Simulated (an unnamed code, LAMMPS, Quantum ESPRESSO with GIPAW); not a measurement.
# Melt-quench, DFT and GIPAW on a model phosphosilicate glass

Aim: build a small model, relax it by DFT, and compute the NMR parameters of every atom, sorted by its surroundings. The system is a phosphosilicate glass of 25 atoms, P2Si4Na4O15.

### 1. Melt and quench

A glass has no crystal structure to start from, so one is made by melting and cooling. A pair potential does this in seconds, where DFT would need days.

4 SiO2, 1 P2O5 and 2 Na2O are placed at random in a cube, melted at 3000 K and cooled at 20 K/ps under a pair potential with partial charges, then annealed from 600 K and put through a short minimisation. The parameters are a working set for making starting structures, not a validated force field for this composition.

Input file glass.data:

```
glass

25 atoms
4 atom types

0 7.0203 xlo xhi
0 7.0203 ylo yhi
0 7.0203 zlo zhi

Masses

1 30.974 # P
2 28.085 # Si
3 22.990 # Na
4 15.999 # O

Atoms # charge

1 1 3.0000 6.7739 2.0320 5.5896
2 1 3.0000 2.4596 1.3808 2.4756
3 2 2.4000 3.0786 4.3086 5.4067
4 2 2.4000 6.8685 2.7732 0.2772
5 2 2.4000 1.3563 2.7522 4.8446
6 2 2.4000 2.8527 5.8453 2.9049
7 3 0.6000 1.5942 0.3822 6.2492
8 3 0.6000 0.8177 2.8642 1.9244
9 3 0.6000 0.1049 3.7840 3.9213
10 3 0.6000 4.7929 0.9282 0.3845
11 4 -1.2000 5.4130 0.4074 5.6540
12 4 -1.2000 5.0091 2.8220 2.3627
13 4 -1.2000 5.4720 4.9014 5.7871
14 4 -1.2000 4.1583 5.4272 1.7459
15 4 -1.2000 0.2923 0.1220 2.9856
16 4 -1.2000 0.9380 5.6381 2.0758
17 4 -1.2000 0.7783 0.9692 1.1860
18 4 -1.2000 5.8223 4.7432 2.1367
19 4 -1.2000 3.4128 2.8642 6.4514
20 4 -1.2000 2.5310 1.4780 0.2669
21 4 -1.2000 3.4102 0.1554 1.2875
22 4 -1.2000 4.9893 0.8991 3.1181
23 4 -1.2000 0.2089 5.1083 6.4324
24 4 -1.2000 4.5293 4.5419 4.0798
25 4 -1.2000 1.7712 5.7574 0.4471
```

Input file in.glass:

```
units metal
atom_style charge
boundary p p p
read_data glass.data
pair_style hybrid/overlay coul/dsf 0.25 8.0 pedone 5.5
pair_coeff * * coul/dsf
pair_coeff 1 1 pedone 0 1 1 20 # P-P
pair_coeff 1 2 pedone 0 1 1 20 # P-Si
pair_coeff 1 3 pedone 0 1 1 20 # P-Na
pair_coeff 1 4 pedone 0.831326 2.585833 1.80079 1 # P-O
pair_coeff 2 2 pedone 0 1 1 20 # Si-Si
pair_coeff 2 3 pedone 0 1 1 20 # Si-Na
pair_coeff 2 4 pedone 0.340554 2.0067 2.1 1 # Si-O
pair_coeff 3 3 pedone 0 1 1 20 # Na-Na
pair_coeff 3 4 pedone 0.023363 1.763867 3.006315 5 # Na-O
pair_coeff 4 4 pedone 0.042395 1.379316 3.618701 22 # O-O
neigh_modify every 1 delay 0 check yes one 4000
minimize 1e-6 1e-6 300 3000
reset_timestep 0
timestep 0.001
velocity all create 3000 6472 mom yes rot yes
thermo_style custom step temp pe press vol density
thermo 5000
fix 1 all nvt temp 3000 3000 0.1
run 20000
unfix 1
timestep 0.002
thermo 5625
dump 1 all custom 13500 quench.dump id type xs ys zs
dump_modify 1 sort id
fix 2 all nvt temp 3000 300 0.1
run 67500
unfix 2
undump 1
thermo 2500
fix 3 all npt temp 600 300 0.1 iso 1.0 1.0 1.0
run 15000
unfix 3
fix 4 all box/relax iso 0.0
minimize 1e-10 1e-8 2000 20000
write_dump all custom final.dump id type xs ys zs modify sort id
```

Command:

```sh
$ lmp -in in.glass -log none -nocite
```

Numbers of over 12 decimals in the logs are rounded to 6 here.

Log:

```text
LAMMPS
  orthogonal box = (0 0 0) to (7.0203 7.0203 7.0203)
  25 atoms
   Step          Temp          E_pair         E_mol          TotEng         Press
         0   0             -90.864113      0             -90.864113      420235.44
        77   0             -392.69596      0             -392.69596      6000.4414
77 steps with 25 atoms
Minimization stats:
  Stopping criterion = linesearch alpha is zero
  Energy initial, next-to-last, final =
     -90.864113  -392.695956586334  -392.695956586334
   Step          Temp          PotEng         Press          Volume        Density
         0   3000          -392.69596      34731.341      345.99276      2.4295872
      5000   3491.6426     -386.12948      80068.039      345.99276      2.4295872
     10000   3715.1373     -387.13702      34777.025      345.99276      2.4295872
     15000   2663.7906     -383.27356      18028.542      345.99276      2.4295872
     20000   3215.8471     -388.35085      466.71384      345.99276      2.4295872
20000 steps with 25 atoms
   Step          Temp          PotEng         Press          Volume        Density
     20000   3215.8471     -388.35085      466.71384      345.99276      2.4295872
     22500   2865.1555     -387.47977     -4612.5084      345.99276      2.4295872
     28125   2398.9317     -386.02785     -18802.343      345.99276      2.4295872
     33750   1791.442      -386.91577     -4450.8804      345.99276      2.4295872
     39375   3316.9305     -388.02866      62712.25       345.99276      2.4295872
     45000   1918.7094     -390.12269     -21333.186      345.99276      2.4295872
     50625   1211.8914     -391.94029      58896.319      345.99276      2.4295872
     56250   1921.326      -393.72372     -33440.549      345.99276      2.4295872
     61875   1344.5678     -392.51455      26624.384      345.99276      2.4295872
     67500   1240.1502     -393.79536      6288.7266      345.99276      2.4295872
     73125   862.12225     -394.12543     -43699.058      345.99276      2.4295872
     78750   730.67208     -394.9709       1109.2865      345.99276      2.4295872
     84375   544.58483     -395.53289      3541.5621      345.99276      2.4295872
     87500   291.49519     -396.09387     -26604.489      345.99276      2.4295872
67500 steps with 25 atoms
   Step          Temp          PotEng         Press          Volume        Density
     87500   291.49519     -396.09387     -26604.489      345.99276      2.4295872
     90000   511.63787     -395.64947     -2179.4107      330.97348      2.5398398
     92500   373.7067      -395.55901     -16928.479      334.94093      2.5097547
     95000   354.16052     -395.70679      5515.2805      330.3664       2.5445069
     97500   355.10712     -395.83758     -26768.485      335.88422      2.5027064
    100000   297.61336     -396.08387      4329.9578      333.29623      2.5221395
    102500   243.10599     -396.22717     -3407.6411      335.44307      2.5059978
15000 steps with 25 atoms
WARNING: Energy due to 1 extra global DOFs will be included in minimizer energies
   Step          Temp          PotEng         Press          Volume        Density
    102500   243.10599     -396.22717     -3407.6411      335.44307      2.5059978
    102552   243.10599     -396.8749       2667.0913      334.45342      2.5134131
52 steps with 25 atoms
Minimization stats:
  Stopping criterion = energy tolerance
  Energy initial, next-to-last, final =
     -396.227170576988   -396.87489572964  -396.874895761279
```

### 2. Relaxation by DFT

NMR parameters follow bond lengths and angles closely, so the start is relaxed by DFT first. Cell and atoms are free.

This step: DFT, PBE, plane waves, PAW, scalar-relativistic, relaxation; PAW set soft_1 (unnamed code).

Input file input.yaml:

```yaml
crystal:
  lattice:
    - [6.9413702781, 0.0, 0.0]
    - [0.0, 6.9413702781, 0.0]
    - [0.0, 0.0, 6.9413702781]
  atoms:
    - { symbol: P, position: [0.713775, 0.824065, 0.667371] }
    - { symbol: P, position: [0.346861, 0.185035, 0.007404] }
    - { symbol: Si, position: [0.06381, 0.190407, 0.349598] }
    - { symbol: Si, position: [0.338451, 0.426959, 0.61865] }
    - { symbol: Si, position: [0.653067, 0.370295, 0.298254] }
    - { symbol: Si, position: [0.105553, 0.744724, 0.45891] }
    - { symbol: Na, position: [0.786817, 0.322203, 0.742516] }
    - { symbol: Na, position: [0.356268, 0.648441, 0.995203] }
    - { symbol: Na, position: [0.935707, 0.742289, 0.034205] }
    - { symbol: Na, position: [0.585733, 0.878299, 0.194561] }
    - { symbol: O, position: [0.621655, 0.657873, 0.773847] }
    - { symbol: O, position: [0.144431, 0.646559, 0.260801] }
    - { symbol: O, position: [0.172289, 0.228619, 0.137273] }
    - { symbol: O, position: [0.340796, 0.976705, 0.956698] }
    - { symbol: O, position: [0.519887, 0.380682, 0.487074] }
    - { symbol: O, position: [0.84288, 0.244325, 0.337549] }
    - { symbol: O, position: [0.35474, 0.317967, 0.83034] }
    - { symbol: O, position: [0.700033, 0.572348, 0.219763] }
    - { symbol: O, position: [0.254486, 0.64152, 0.608543] }
    - { symbol: O, position: [0.157907, 0.312189, 0.518569] }
    - { symbol: O, position: [0.521169, 0.24245, 0.133299] }
    - { symbol: O, position: [0.897696, 0.730882, 0.575525] }
    - { symbol: O, position: [0.789735, 0.975054, 0.806929] }
    - { symbol: O, position: [0.103549, 0.972118, 0.406284] }
    - { symbol: O, position: [0.593764, 0.911294, 0.509912] }
  symmetry: { detect: false }
kpoints:
  mp_grid: { grid: [2, 2, 2] }
scf:
  occupations: { method: fermi_dirac, width: 0.05 }
hamiltonian:
  xc: pbe
  pseudopotentials: { kind: paw, paw: { folder: soft_1 } }
output:
  forces: true
  stress: true
relax:
  f_tol: 0.04
  max_steps: 100
  escape_saddle: false
  cell: { stress_tol: 0.4, fix: [] }
```

Command:

```sh
$ dft run input.yaml --threads 4 --pin off --max-ram 16384MiB --backend cpu --events-out ev --progress --plain --runs-dir out
```

Log:

```text
Engine: dft, aarch64-unknown-linux-gnu
Pseudopotentials: kind: paw
Pseudopotential: P, paw, valence charge 5, recommended cutoff 420 eV (normal), soft_1/P.paw
Pseudopotential: Si, paw, valence charge 4, recommended cutoff 420 eV (normal), soft_1/Si.paw
Pseudopotential: Na, paw, valence charge 9, recommended cutoff 420 eV (normal), soft_1/Na.paw
Pseudopotential: O, paw, valence charge 6, recommended cutoff 420 eV (normal), soft_1/O.paw
Functional definition: PBE
  parameter kappa = 0.804
  parameter beta = 0.066725
  exchange = pbe_x(kappa = kappa, mu = beta*pi^2/3)
  correlation = pbe_c(beta = beta)
Crystal: 25 atoms, lattice volume = 334.453 Å³
Basis set: ecut = 420 eV, 6619 PW (Γ), exchange–correlation on 96×96×96 points (8 copies of the dense FFT grid, shifted against one another)
Bands: 101, of which v1, the nominal top of the filled ones, is band 76 counted from 1 (75 counted from 0)
Symmetry: 1 space group operations
k-points: 8
Non-local potential: P, projectors of the file, l = 0: 2, l = 1: 2, l = 2: 1
Non-local potential: Si, projectors of the file, l = 0: 2, l = 1: 2, l = 2: 1
Non-local potential: Na, projectors of the file, l = 0: 3, l = 1: 2, l = 2: 1
Non-local potential: O, projectors of the file, l = 0: 2, l = 1: 2, l = 2: 1
PAW form: soft (Blöchl's): semilocal exchange-correlation on the pseudo side does not see the compensation charge
PAW one-centre angular grid: P, 110 points (default); XC on 64 Gauss nodes
PAW one-centre angular grid: Si, 110 points (default); XC on 64 Gauss nodes
PAW one-centre angular grid: Na, 110 points (default); XC on 64 Gauss nodes
PAW one-centre angular grid: O, 110 points (default); XC on 64 Gauss nodes
Initial density: superposition of atomic densities (chi_scale 0.1, normalization cell, long waves kept (reshape's long-wave potential 0.51 eV rms))
Initial wavefunctions: pseudopotential atomic-orbital guess
Functional: x = pbe(κ = 0.804, μ = 0.219515), c = pbe(β = 0.066725)
SCF iter   1: F=—  HF=-18547.153196 eV  |F-HF|=—  |Δ(HF+E_count)|=         —  Δρ=1.13e-1  dr2=4.48e1  ethr=3.10e-3  ⟨swp⟩=6.5  Hψ=3713  notcnv=0  defer=73
preconditioner: auto → Resta (q_TF=auto, 2.392 Å⁻¹)  ε∞=2.9  [insulator: Δε(μ)=3.614 eV  Ē_g=16.345 eV  σ=0.050 eV  W_gap=1.00  n_scr=80 (ndim 8)  ℏωp=22.2 eV  f_vac=0.040  D(μ)=0.00/eV (n_scr^D=0)  ε∞_Penn≈2.9]
SCF iter   2: F=—  HF=-18533.569055 eV  |F-HF|=—  |Δ(HF+E_count)|=    1.36e1  Δρ=4.39e-2  dr2=7.02e0  ethr=3.10e-3  ⟨swp⟩=3.6  Hψ=1631  notcnv=0  defer=160
SCF iter   3: F=—  HF=-18531.543403 eV  |F-HF|=—  |Δ(HF+E_count)|=    2.03e0  Δρ=1.73e-2  dr2=1.72e0  ethr=3.10e-3  ⟨swp⟩=3.4  Hψ=1542  notcnv=0  defer=156
SCF iter   4: F=—  HF=-18531.038873 eV  |F-HF|=—  |Δ(HF+E_count)|=   5.05e-1  Δρ=6.91e-3  dr2=1.53e-1  ethr=1.13e-3  ⟨swp⟩=4.4  Hψ=1289  notcnv=0  defer=157
SCF iter   5: F=—  HF=-18531.021549 eV  |F-HF|=—  |Δ(HF+E_count)|=   1.73e-2  Δρ=2.99e-3  dr2=2.54e-2  ethr=1.01e-4  ⟨swp⟩=3.8  Hψ=1463  notcnv=0  defer=153
SCF iter   6: F=—  HF=-18531.024150 eV  |F-HF|=—  |Δ(HF+E_count)|=   2.60e-3  Δρ=1.06e-3  dr2=3.41e-3  ethr=1.67e-5  ⟨swp⟩=2.9  Hψ=1100  notcnv=0  defer=153
SCF iter   7: F=—  HF=-18531.025817 eV  |F-HF|=—  |Δ(HF+E_count)|=   1.67e-3  Δρ=3.55e-4  dr2=3.52e-4  ethr=2.25e-6  ⟨swp⟩=2.9  Hψ=1087  notcnv=0  defer=153
SCF iter   8: F=—  HF=-18531.025918 eV  |F-HF|=—  |Δ(HF+E_count)|=   1.01e-4  Δρ=1.49e-4  dr2=5.86e-5  ethr=2.32e-7  ⟨swp⟩=3.0  Hψ=1157  notcnv=0  defer=153
SCF iter   9: F=—  HF=-18531.026108 eV  |F-HF|=—  |Δ(HF+E_count)|=   1.90e-4  Δρ=4.09e-5  dr2=6.00e-6  ethr=3.85e-8  ⟨swp⟩=2.4  Hψ=1393  notcnv=0  defer=153
SCF iter  10: F=—  HF=-18531.026113 eV  |F-HF|=—  |Δ(HF+E_count)|=   5.38e-6  Δρ=1.86e-5  dr2=1.05e-6  ethr=3.95e-9  ⟨swp⟩=2.6  Hψ=1270  notcnv=0  defer=153
[...]
basis re-selected at this cell: Δ(F+E_penalty+E_count) = -2.231e-2 eV, ΔP = +0.049 GPa vs the last step (what re-selecting the basis moved, of the pressure what is left beyond the Pulay correction that the steps carried, after the strain that the cell walked since its last selection, with what the two solves' SCF thresholds leave and, on support functions, any second-order correction that the steps lacked; it is no m [...]
SCF converged after 5 iterations
Free energy (F): -18534.368741 eV
Harris-Foulkes:  -18534.368741 eV  (|F-HF|=1.10e-8)
Internal energy: -18534.368741 eV  (E = F + TS)
E sigma→0 (E₀):  -18534.368741 eV
Fermi energy:    5.176086 eV
--- Per-component energies (eV) ---
  E_band       = -1373.543536
  E_kinetic    = 3351.734039
  E_local      = -13423.158719  (includes V_loc(G=0)·N_el)
  E_nonlocal   = 2043.641080
  E_hartree    = 4811.533469
  E_xc         = -1607.146762
  E_vxc        = -1891.352625  (∫ρ·V_xc dr)
  E_paw        = -6785.247762  (= ΣΔE_a)
  E_vpaw       = -1077.485621  (= ΣTr[D̂ρ^β])
  E_aug_tail   = 0.012085  (compensation charges beyond the density's cutoff)
  E_ewald      = -6925.736171
  E_smearing   = -0.000000  (= −TS)
  E_closure    = 0.000000  (closes the sum)
  Σ components = -18534.368741   (vs F -18534.368741, Δ=0.00e0)
--- Forces (eV/Å), atoms counted from 1 ---
  atom   1  P      0.00385159    -0.00692260     0.02349816
  atom   2  P      0.00788021    -0.01724103     0.01592541
  atom   3  Si    -0.03251853     0.00984204    -0.00852005
  atom   4  Si     0.01798013     0.00791996     0.00591253
  atom   5  Si    -0.00574824     0.03039295     0.01204847
  atom   6  Si    -0.01215026    -0.00008192    -0.00827819
  atom   7  Na    -0.00416087    -0.00256426    -0.00366666
  atom   8  Na     0.00225182     0.00200115     0.00139416
  atom   9  Na     0.01176135     0.00624746    -0.00028970
  atom  10  Na    -0.00080562    -0.00082319    -0.01403475
  atom  11  O      0.00609272     0.00484329    -0.00310956
  atom  12  O     -0.00614946    -0.00357383    -0.00239461
  atom  13  O      0.00080725    -0.00007952    -0.00738441
  atom  14  O     -0.00077537     0.00821585     0.00190827
[...]
atom  21  O     -0.00638231     0.00801846    -0.02142194
  atom  22  O      0.00621437     0.00052465    -0.00041174
  atom  23  O      0.00492482     0.00218117    -0.00186012
  atom  24  O      0.02167205     0.00025223     0.01571841
  atom  25  O     -0.00306243     0.00057059     0.00010884
  max |Σ_I F_I| component: 2.90e-5 eV/Å
--- Stress (GPa, compression-positive) ---
        0.026038       0.104278       0.051576
        0.104277       0.072738       0.079682
        0.051574       0.079679       0.028153
  P = ⅓ Tr σ = 0.0423 GPa (0.423 kbar)
--- Relaxed structure (29 steps of the walk, 26 accepted, 2 SCFs on fresh bases) ---
  F+E_penalty+E_count = -18534.36874078 eV   max|allowed force component| = 3.252e-2 eV/Å   (the final SCF, on the basis selected at the relaxed cell)
  cell:  # Å, volume = 348.9081 Å³
    - [7.043427, 0.678166, 0.061705]
    - [0.678166, 7.289807, 0.592580]
    - [0.061705, 0.592580, 6.904931]
  atoms:
    - { symbol: P, position: [0.763577, 0.768580, 0.667967] }
    - { symbol: P, position: [0.357606, 0.223223, 0.043241] }
    - { symbol: Si, position: [0.075400, 0.207904, 0.369432] }
    - { symbol: Si, position: [0.301798, 0.418413, 0.610151] }
    - { symbol: Si, position: [0.622166, 0.386307, 0.292309] }
    - { symbol: Si, position: [0.087736, 0.778122, 0.389542] }
    - { symbol: Na, position: [0.800700, 0.242766, 0.745941] }
    - { symbol: Na, position: [0.355652, 0.750076, 0.908838] }
    - { symbol: Na, position: [0.895504, 0.655992, 0.046379] }
    - { symbol: Na, position: [0.508531, 0.842589, 0.311024] }
    - { symbol: O, position: [0.830758, 0.560434, 0.758443] }
    - { symbol: O, position: [0.148534, 0.711696, 0.189332] }
    - { symbol: O, position: [0.170775, 0.299509, 0.159580] }
    - { symbol: O, position: [0.372367, 1.027715, 1.009593] }
    - { symbol: O, position: [0.509408, 0.361611, 0.506119] }
    - { symbol: O, position: [0.843934, 0.272922, 0.353266] }
    - { symbol: O, position: [0.348824, 0.373158, 0.851244] }
    - { symbol: O, position: [0.607752, 0.587625, 0.171564] }
    - { symbol: O, position: [0.215107, 0.639732, 0.576966] }
    - { symbol: O, position: [0.151889, 0.291419, 0.551800] }
    - { symbol: O, position: [0.537541, 0.239376, 0.163588] }
    - { symbol: O, position: [0.856360, 0.792438, 0.441539] }
    - { symbol: O, position: [0.845645, 0.904632, 0.775330] }
    - { symbol: O, position: [0.146261, 0.985274, 0.404430] }
    - { symbol: O, position: [0.547234, 0.821791, 0.631458] }
```

The job ended after 1.7 min (4 threads of Arm Neoverse V2, shared host; peak memory 1.1 GiB; 6.6 min of CPU time).

Step by step (22 of 31):

```tsv
step	energy less that of the first step (eV)	largest force component (eV/Å)	pressure (GPa)	volume (Å³)
1	0.0000	2.6050	5.48	334.45
2	-1.0574	1.7628	2.88	340.45
4	-2.0262	0.6233	0.13	345.64
5	-2.2494	0.3322	-0.35	346.79
7	-2.4748	0.4736	-0.23	344.63
8	-2.5778	0.3243	-0.26	346.28
10	-2.7054	0.3026	0.01	345.02
11	-2.7510	0.3315	-0.08	345.76
12	-2.7835	0.2944	0.10	346.59
14	-2.8286	0.4496	0.01	346.04
15	-2.8797	0.3450	-0.29	344.95
17	-2.9848	0.2727	-0.11	341.29
18	-3.0294	0.2467	0.02	341.42
20	-3.0447	0.2900	-0.13	342.46
21	-3.0485	0.0648	-0.12	343.21
22	-3.0490	0.2444	0.19	342.74
24*	-3.2596	0.0297	0.78	342.66
25	-3.2970	0.1387	0.49	344.92
27	-3.2972	0.1957	0.15	348.67
28	-3.3187	0.0617	0.02	348.73
30	-3.3203	0.0328	-0.01	348.91
31*	-3.3426	0.0325	0.04	348.91
```

Relaxation steps marked * repeat the geometry before them on a plane-wave basis chosen anew for their cell, so energy and pressure can jump there. Other such steps can lie between the rows shown. Relaxation steps 19, 22, 27 were tried and not accepted.

```tsv
cell as run	before	after	change
a (Å)	6.941	7.076	+1.9 %
b (Å)	6.941	7.345	+5.8 %
c (Å)	6.941	6.931	-0.2 %
α (°)	90.00	80.44	-10.6 %
β (°)	90.00	88.52	-1.6 %
γ (°)	90.00	79.18	-12.0 %
volume (Å³/atom)	13.38	13.96	+4.3 %
```

The atoms that moved most (Å, as changes of fractional coordinates times the final cell):

```tsv
atom	dx	dy	dz	length
O11	1.406	-0.578	-0.151	1.527
O25	-0.381	-0.612	0.783	1.065
Na10	-0.561	-0.244	0.778	0.990
O22	-0.258	0.341	-0.891	0.989
Na8	0.059	0.689	-0.536	0.875
Na9	-0.341	-0.649	0.030	0.734
O18	-0.643	0.020	-0.329	0.722
O23	0.344	-0.494	-0.256	0.655
```

The relaxed structure:

```xyz
25
Lattice="7.0434 0.6782 0.0617 0.6782 7.2898 0.5926 0.0617 0.5926 6.9049" Properties=species:S:1:pos:R:3 pbc="T T T"
P     5.9406    6.5165    5.1148
P     2.6728    1.8954    0.4529
Si    0.6949    1.7856    2.6788
Si    2.4471    3.6164    4.4796
Si    4.6622    3.4113    2.2857
Si    1.1697    5.9627    3.1563
Na    5.8503    2.7548    5.3439
Na    3.0698    6.2477    6.7419
Na    6.7551    5.4168    0.7642
Na    4.1724    6.6715    2.6783
O     6.2782    5.0983    5.6204
O     1.5405    5.4010    1.7382
O     1.4158    2.3937    1.2899
O     3.3820    8.3426    7.6031
O     3.8644    3.2815    3.7404
O     6.1511    2.7712    2.6531
O     2.7625    3.4612    6.1204
O     4.6898    4.7975    1.5704
O     1.9845    5.1513    4.3763
O     1.3015    2.5544    3.9922
O     3.9586    2.2065    1.3046
O     6.5964    6.6191    3.5712
O     6.6176    7.6275    5.9418
O     1.7233    7.5213    3.3854
O     4.4507    6.7360    4.8809
```

(Part 1 of 3 ends here.)

[Banner, clock, file and message-heading lines were taken out of the pw.x and gipaw.x logs.]

[Logs are printed without paths, hosts, clocks, repeated set-up lines and the standing remarks that a program may print on its own settings, such as how far it seeks lower states.]

[Hosts, paths, dates, database ids (printed as entryN), source tags and the programs' standing remarks are cut or masked in the printed files.]

[Where a shifted k mesh is named, it is that of the shielding runs; field gradients and relaxations by the unnamed code can have run on the unshifted mesh.]

[This study's Quantum ESPRESSO runs used a patched development version (8.0dev).]
